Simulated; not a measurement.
# Simulated STM of Ta(110)-(2x2)-La surface alloy, part 4 of 4

What would an STM show on Ta(110)-(2x2)-La surface alloy at several biases?

Plane-wave DFT, PBE, built-in PAW (the session's first sound run).

So far, work function, upper face (eV): step 2 (relaxation, PBE) 3.08; step 3 (images and spectra, PBE) 3.08; step 4 (another functional: hamiltonian.xc = "r2scan") 3.10; step 5 (another functional: hamiltonian.xc = "rpbe") 2.97.

## (7) Varying the input: basis.xc_grid = 4

Level of this step: plane-wave DFT, PBE, built-in PAW; Tersoff-Hamann images.

Another changed input: it repeats the earlier run that gave the images with basis.xc_grid to 4; its output block differs too.

Contents of input.yaml:

```yaml
crystal:
  lattice:
    - [5.7330881731, 0.0, 0.0]
    - [1.911029391, 5.4052073657, 0.0]
    - [0.0, 0.0, 24.9135703372]
  atoms:
    - { symbol: Ta, position: [0.0, 0.0, 0.3411795212] }
    - { symbol: Ta, position: [0.0, 0.5, 0.3411795212] }
    - { symbol: Ta, position: [0.5, 0.0, 0.3411795212] }
    - { symbol: Ta, position: [0.5, 0.5, 0.3411795212] }
    - { symbol: Ta, position: [0.25, 0.25, 0.435125247] }
    - { symbol: Ta, position: [0.25, 0.75, 0.435125247] }
    - { symbol: Ta, position: [0.75, 0.25, 0.435125247] }
    - { symbol: Ta, position: [0.75, 0.75, 0.435125247] }
    - { symbol: Ta, position: [-0.0007770097, -0.0007770097, 0.5276790723] }
    - { symbol: Ta, position: [0.0027867234, 0.4972132766, 0.5315970958] }
    - { symbol: Ta, position: [0.4972132766, 0.0027867234, 0.5315970958] }
    - { symbol: Ta, position: [0.5007770097, 0.5007770097, 0.5276790723] }
    - { symbol: Ta, position: [0.25, 0.25, 0.621477988] }
    - { symbol: Ta, position: [0.25, 0.75, 0.6150908396] }
    - { symbol: Ta, position: [0.75, 0.25, 0.6150908396] }
    - { symbol: La, position: [0.75, 0.75, 0.659393967] }
kpoints:
  mp_grid: { grid: [12, 12, 1] }
hamiltonian:
  xc: pbe
scf:
  occupations: { method: fermi_dirac, width: 0.05 }
  convergence: { dr2_threshold: 1.0e-09 }
  n_extra_bands: 31
efield:
  axis: 3
  dipole_correction: true
  ramp_position: 0.97
  ramp_width: 0.06
output:
  band_densities: [{ e_range: [-0.7, 0] }, { e_range: [0, 0.7] }]
  write_potential: true
  write_density: true
  volumetric_format: npy
basis:
  xc_grid: 4
```

On the command line:

```bash
$ dft run input.yaml --threads 4 --pin off --max-ram 12288MiB --backend cpu --events-out ev --progress --plain --runs-dir out
```

Numbers of over 12 decimals in the logs are rounded to 6 here.

The program printed:

```text
[...]
Crystal: 16 atoms, lattice volume = 772.035 Å³
Basis set: ecut = 420 eV, 15131 PW (Γ), exchange–correlation on 160×160×720 points (64 copies of the dense FFT grid, shifted against one another)
Bands: 134, of which v1, the nominal top of the filled ones, is band 103 counted from 1 (102 counted from 0)
Symmetry: 4 space group operations
[...]
k-points: 43 of 144
[...]
SCF iter   1: F=—  HF=-155225.446122 eV  |F-HF|=—  |Δ(HF+E_count)|=         —  Δρ=4.76e-3  dr2=1.70e0  ethr=1.77e-3  p=0.261 e·Å  D=6.11e-2 V/Å  ΔV_dip=-1.52 eV  dr2_dipole=1.20e-3  V_vac-E_F(+/−)=3.42/4.94 eV  ⟨swp⟩=9.1  Hψ=27176  notcnv=0  defer=385
[...]
SCF iter  10: F=-155225.371912 eV  HF=-155225.371912 eV  |F-HF|=3.78e-10  |Δ(HF+E_count)|=   6.20e-9  Δρ=1.47e-7  dr2=2.99e-10  ethr=1.00e-12  p=0.296 e·Å  D=6.95e-2 V/Å  ΔV_dip=-1.73 eV  dr2_dipole=1.24e-12  V_vac-E_F(+/−)=3.07/4.81 eV  ⟨swp⟩=18.9  Hψ=24805  notcnv=0
SCF 1 converged in 10 iterations: F = -155225.371912 eV  dr2 = 2.99e-10
[...]
SCF converged after 10 iterations
Free energy (F): -155225.371912 eV
[...]
Internal energy: -155225.209734 eV  (E = F + TS)
E sigma→0 (E₀):  -155225.290823 eV
Entropy (-TS):   -0.162178 eV (-10.136 meV/atom)
Fermi energy:    4.817453 eV
Dipole field:    D = 0.069453 V/Å  (p = 0.296322 e·Å, saw-weighted, corrected)
Work function:   Φ+ = 3.0747 eV   Φ− = 4.8051 eV
[...]
--- Band table (eV; the first three rows and the last of 43) ---
  k-point 0: bands = [... 99 lower, 4.9300, 5.0771, 5.0887, 5.1778, 5.3631, 5.6060, 5.8054, 5.8820, ... 27 higher]
  k-point 1: bands = [... 99 lower, 4.9194, 4.9640, 5.0640, 5.1667, 5.3702, 5.5396, 5.6852, 5.8103, ... 27 higher]
  k-point 2: bands = [... 99 lower, 4.7603, 4.8498, 4.9744, 5.0824, 5.2779, 5.3710, 5.4818, 5.5726, ... 27 higher]
  k-point 42: bands = [... 99 lower, 4.5777, 4.7755, 4.8861, 4.9493, 4.9806, 5.1254, 5.1413, 5.1492, ... 27 higher]
--- Band densities, each state counted as filled ---
  window                                       electrons  max residual (eV)  cut levels
  e_range: [-0.7, 0]                           16.861111             4.4e-6           0
  e_range: [0, 0.7]                            12.013889             4.3e-4           0
```

Run time: 2.3 min. Hardware: 4 threads of Intel Xeon Platinum 8488C (Sapphire Rapids), shared host; peak memory 6.2 GiB.

This step gave:

```
energy at zero smearing        : -155225.2908 eV
work function, upper face      : 3.075 eV
work function, lower face      : 4.805 eV
dipole along the normal        : 0.2963 e·Å
decay constant at -0.7 V       : 0.9667 Å⁻¹
decay constant at +0.7 V       : 0.8654 Å⁻¹
step between the vacuum levels : -1.730 eV
```

Tip height over the top atom over a1 and a2. Constant current at the density 9.171e-05 e/Å^3, sample bias -0.7 V.

Ten even steps from '0' (3.23 Å) to '9' (3.56 Å):
```
89999999877655555678
88999999876543334567
78999999876532112356
78999999876531001245
68999999986531000135
67899999987542100135
67899999987653211235
67899999988765433345
77899999998876555556
78889999999887766667
88888999999988887777
88888889999999998888
88888888999999999999
98888888899999999999
99888888899999999999
99888888889999999999
99988888888999999999
99998888888888899999
99999988888777788889
99999998887766667788
```
Columns: a1 from 0 to 0.95; rows upwards: a2 from 0 to 0.95.

Tip height over the top atom over a1 and a2. Constant current at the density 1.796e-04 e/Å^3, sample bias +0.7 V.

Ten even steps from '0' (3.21 Å) to '9' (3.61 Å):
```
56778888877655444445
56678888876543322334
56677888776532111234
56677887765431000124
56777877765421000124
56778877665421000134
67788877665432111235
67888887665433223345
77888887765544444556
78899888766555555667
88999988776666666777
89999998877766677788
99999999888777777888
99999999988887778888
89999999998888888888
88999999999888877788
88899999999888777777
77889999998887776667
67788999988777666666
66788899887766555555
```
Columns: a1 from 0 to 0.95; rows upwards: a2 from 0 to 0.95.

```tsv
quantity	this run	earlier run	difference
work function, upper face (eV)	3.075	3.075	-2.7e-4
work function, lower face (eV)	4.805	4.805	7.5e-5
dipole along the normal (e·Å)	0.2963	0.2963	6.0e-5
decay constant at -0.7 V (Å⁻¹)	0.9667	0.9668	-1.3e-4
corrugation at -0.7 V, setpoint from 3.5 Å (Å)	0.3355	0.3391	-0.0036
decay constant at +0.7 V (Å⁻¹)	0.8654	0.8656	-2.0e-4
corrugation at +0.7 V, setpoint from 3.5 Å (Å)	0.4046	0.4050	-4.3e-4
```

Nothing in the table moves by 0.01 in its unit (for the dipole 0.5 % and 5e-5 e·Å).

## (8) Summary of results

| Quantity | Value |
| --- | --- |
| work function | 3.08 eV |
| filled states, sample bias -0.2 V, setpoint the mean density at 3.5 Å | corrugation 0.29 Å, highest over Ta |
| filled states, sample bias -0.7 V, setpoint the mean density at 3.5 Å | corrugation 0.34 Å, highest over Ta |
| filled states, sample bias -1.5 V, setpoint the mean density at 3.5 Å | corrugation 0.37 Å, highest over Ta |
| empty states, sample bias +0.2 V, setpoint the mean density at 3.5 Å | corrugation 0.23 Å, highest over Ta |
| empty states, sample bias +0.7 V, setpoint the mean density at 3.5 Å | corrugation 0.40 Å, highest over Ta |
| empty states, sample bias +1.5 V, setpoint the mean density at 3.5 Å | corrugation 0.11 Å, highest over Ta |

**Reading.** The bright spots lie over Ta in the filled states and over Ta in the empty states, with corrugations from 0.11 to 0.40 Å. Between 3 and 5 Å the density falls as exp(−2κz) with κ from 0.76 to 1.00 Å⁻¹, so the current drops by a factor of 4.6 to 7.4 per ångström. The Tersoff-Hamann model takes an s-wave tip and leaves out forces between tip and sample. The in-plane cell was held at the value typed in, not relaxed. Spin-orbit coupling is left out, which matters for the bands of elements this heavy.

[Logs are printed without paths, hosts, clocks, repeated set-up lines and the standing remarks that a program may print on its own settings, such as how far it seeks lower states.]

[Hosts, paths, dates, database ids (printed as entryN), source tags and the programs' standing remarks are cut or masked in the printed files.]
